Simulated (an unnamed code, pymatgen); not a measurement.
# Powder pattern of CsRuBr3

Space group Pm-3m (no. 221), a = 5.1331 Å.

```csv
site,atom,x,y,z
1a,Cs,0,0,0
1b,Ru,1/2,1/2,1/2
3c,Br,1/2,1/2,0
```

A made-up structure: cell and coordinates come from a PBEsol relaxation of a made-up starting structure.

Predict the lines for Co Kα1 X-rays, λ = 1.78896 Å, 5° to 80° (all lines), with isotropic B of 1.05 Å² (Cs), 1.32 Å² (Ru) and 1.21 Å² (Br).

```csv
2θ (°),d (Å),I,hkl
20.071,5.1331,9.3,100
28.533,3.6297,53.7,110
35.134,2.9636,67.0,111
40.793,2.5666,100.0,200
45.865,2.2956,3.6,210
50.534,2.0956,20.6,211
59.059,1.8148,62.0,220
63.036,1.7110,1.5,"221, 300"
66.878,1.6232,8.4,310
70.612,1.5477,22.8,311
74.262,1.4818,19.6,222
77.848,1.4237,0.5,320
```

The strongest lines are 200 at 40.79°, 111 at 35.13° and 220 at 59.06°. These are simulated lines (pymatgen; kinematic powder X-ray diffraction, neutral independent atoms without anomalous dispersion, Lorentz-polarisation factor of an unpolarised beam without monochromator).

Intensity goes as |F|² × multiplicity × Lorentz-polarisation factor, with F = Σ f exp(−B s²) × Σ exp 2πi(hx + ky + lz) over the elements, s = sin θ/λ (f in electrons):

| hkl | s (Å⁻¹) | Cs: f·T × phase sum | Ru: f·T × phase sum | Br: f·T × phase sum | abs F | m | LP | I |
| --- | --- | --- | --- | --- | --- | --- | --- | --- |
| 200 | 0.195 | 42.43 × (1.00) | 33.53 × (1.00) | 26.73 × (3.00) | 156.2 | 6 | 13.8 | 100.0 |
| 100 | 0.097 | 50.28 × (1.00) | 40.40 × (-1.00) | 32.19 × (-1.00) | 22.3 | 6 | 62.9 | 9.3 |
| 211 | 0.239 | 38.91 × (1.00) | 30.61 × (1.00) | 24.38 × (-1.00) | 45.1 | 24 | 8.5 | 20.6 |

For 200, |F| is 100 % of what all atoms in phase would give; for 100 it is 12 %.

Give the powder pattern for neutrons of λ = 2.41 Å, 2θ from 5° to 80° (all lines; isotropic B of 1.3 Å² (Cs), 1.26 Å² (Ru) and 1.29 Å² (Br)).

```
2θ (°)   d (Å)      I  hkl
27.154  5.1331   25.6  100
38.779  3.6297   11.7  110
47.983  2.9636   57.5  111
56.003  2.5666  100.0  200
63.325  2.2956   21.3  210
70.201  2.0956    8.2  211
```

The strongest lines are 200 at 56.00°, 111 at 47.98° and 100 at 27.15°. These are simulated lines (pymatgen; kinematic powder neutron diffraction, constant wavelength, bound coherent scattering lengths of natural elements, Lorentz factor 1/(sin² θ cos θ), nuclear scattering alone).

Intensity goes as |F|² × multiplicity × Lorentz factor, with F = Σ b exp(−B s²) × Σ exp 2πi(hx + ky + lz) over the elements, s = sin θ/λ (b in fm):

| hkl | s (Å⁻¹) | Cs: b·T × phase sum | Ru: b·T × phase sum | Br: b·T × phase sum | abs F | m | L | I |
| --- | --- | --- | --- | --- | --- | --- | --- | --- |
| 200 | 0.195 | 5.16 × (1.00) | 6.70 × (1.00) | 6.47 × (3.00) | 31.3 | 6 | 5.1 | 100.0 |
| 210 | 0.218 | 5.10 × (1.00) | 6.62 × (-1.00) | 6.39 × (-1.00) | 7.9 | 24 | 4.3 | 21.3 |
| 211 | 0.239 | 5.03 × (1.00) | 6.54 × (1.00) | 6.31 × (-1.00) | 5.3 | 24 | 3.7 | 8.2 |

For 200, |F| is 100 % of what all atoms in phase would give; for 211 it is 17 %.

Scattering powers: Cs Z = 55, b = 5.42 fm, Ru Z = 44, b = 7.03 fm and Br Z = 35, b = 6.795 fm.

What the underlying runs cost (CsRuBr3), all on 4 threads of Intel Xeon Platinum 8559C (Emerald Rapids), shared host:

| program | run | level | atoms | k-mesh | cutoff | wall time |
| --- | --- | --- | --- | --- | --- | --- |
| pymatgen | X-ray powder pattern | – | – | – | – | 1.2 s |
| pymatgen | neutron powder pattern | – | – | – | – | 1.1 s |
| unnamed code | cell relaxation | PBEsol | 5 | 5×5×5 | 420 eV | 4.7 s |

[Logs are printed without paths, hosts, clocks, repeated set-up lines and the standing remarks that a program may print on its own settings, such as how far it seeks lower states.]

[A formula made up here can match a known compound.]
